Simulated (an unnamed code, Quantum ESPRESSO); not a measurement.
**GaN (wurtzite): bulk modulus from a few volumes**

How stiff is wurtzite GaN under hydrostatic load? Each row relaxes cell and atoms at a set pressure. The phase is followed to these pressures whether or not it stays the stable one.

Calculated with the unnamed code, PBEsol, PAW files of the set soft_1, cutoff 600 eV, Fermi–Dirac smearing 0.02 eV, k-mesh 10×10×6, no spin polarisation, no spin-orbit coupling.

Reference cell, relaxed at zero pressure with PBEsol (P6_3mc): a = 3.1827 Å, b = 3.1827 Å, c = 5.1856 Å, α = 90.00°, β = 90.00°, γ = 120.00°.

```csv
atom,x,y,z
Ga,0.3333,0.6667,0.0003
Ga,0.6667,0.3333,0.5003
N,0.6667,0.3333,0.1236
N,0.3333,0.6667,0.6236
```

```
V (Å³/atom)    V/V0  P (GPa)  E − E0 (meV/atom)
    11.6288  1.0225   −4.000                3.3
    11.0900  0.9752    5.001                4.3
    10.8411  0.9533   10.000               15.9
    10.6185  0.9337   15.000               33.2
    10.0646  0.8850   30.001              109.8
```

V0 = 11.3724 Å³ an atom, where the residual pressure P0 is −0.001 GPa. **Question.** Fit the Birch–Murnaghan law and give the pressure and the energy at V = 10.4171 Å³ an atom, a row left out above.

With the Eulerian strain f = ½[(V0/V)^(2/3) − 1] and F = (P − P0)/[3f(1 + 2f)^(5/2)], the third-order law is the line F = B0 + (3/2) B0 (B′ − 4) f.

| f | F (GPa) |
| --- | --- |
| 0.04243 | 192.30 |
| 0.02339 | 190.65 |
| 0.01621 | 189.95 |
| 0.00845 | 189.16 |
| −0.00738 | 187.54 |

A straight line through the 5 rows: the means are 0.01662 for f and 189.92 for F, Σ(Δx)² = 0.001355 and ΣΔxΔy = 0.1297, so the slope is 0.1297/0.001355 = 95.716 and the intercept 189.92 − (95.716)(0.01662) = 188.33.

Hence B0 = 188.3 GPa and B′ = 4 + (95.7)/(1.5 × 188.3) = 4.34. For the withheld volume f = 0.03012, F = 191.21 GPa and P = 20.00 GPa. The run itself gives 20.00 GPa, so the estimate misses by 0.00 GPa, a rounding's worth.

Integrating the same law gives E − E0 = (9/2) B0 V0 f²[1 + (B′ − 4) f] + P0(V0 − V), with 1 GPa Å³ = 6.2415 meV: 55.1 meV an atom. The run itself gives 55.1 meV, so the estimate misses by 0.0 meV, a rounding's worth.

The same fit over all rows at other levels or in other programs gives B0 = 188 GPa with PBEsol (Quantum ESPRESSO, PseudoDojo) and 189 GPa with PBEsol (Quantum ESPRESSO, GBRV).

Measured cost of this study's runs, whether or not they are used above (PBEsol, GaN, 4 atoms, k-mesh 10×10×6), on shared hosts:

| program | run | cutoff | hardware | runs | wall time |
| --- | --- | --- | --- | --- | --- |
| unnamed code | cell relaxation | 600 eV | 4 threads of Intel Xeon Platinum 8559C (Emerald Rapids) | 1 | 8.9 s |
| unnamed code | cell relaxation and bands | 600 eV | 4 threads of Intel Xeon Platinum 8559C (Emerald Rapids) | 7 | 7.2 to 13 s each |

[Logs are printed without paths, hosts, clocks, repeated set-up lines and the standing remarks that a program may print on its own settings, such as how far it seeks lower states.]

[This study's Quantum ESPRESSO runs used version 7.5.]
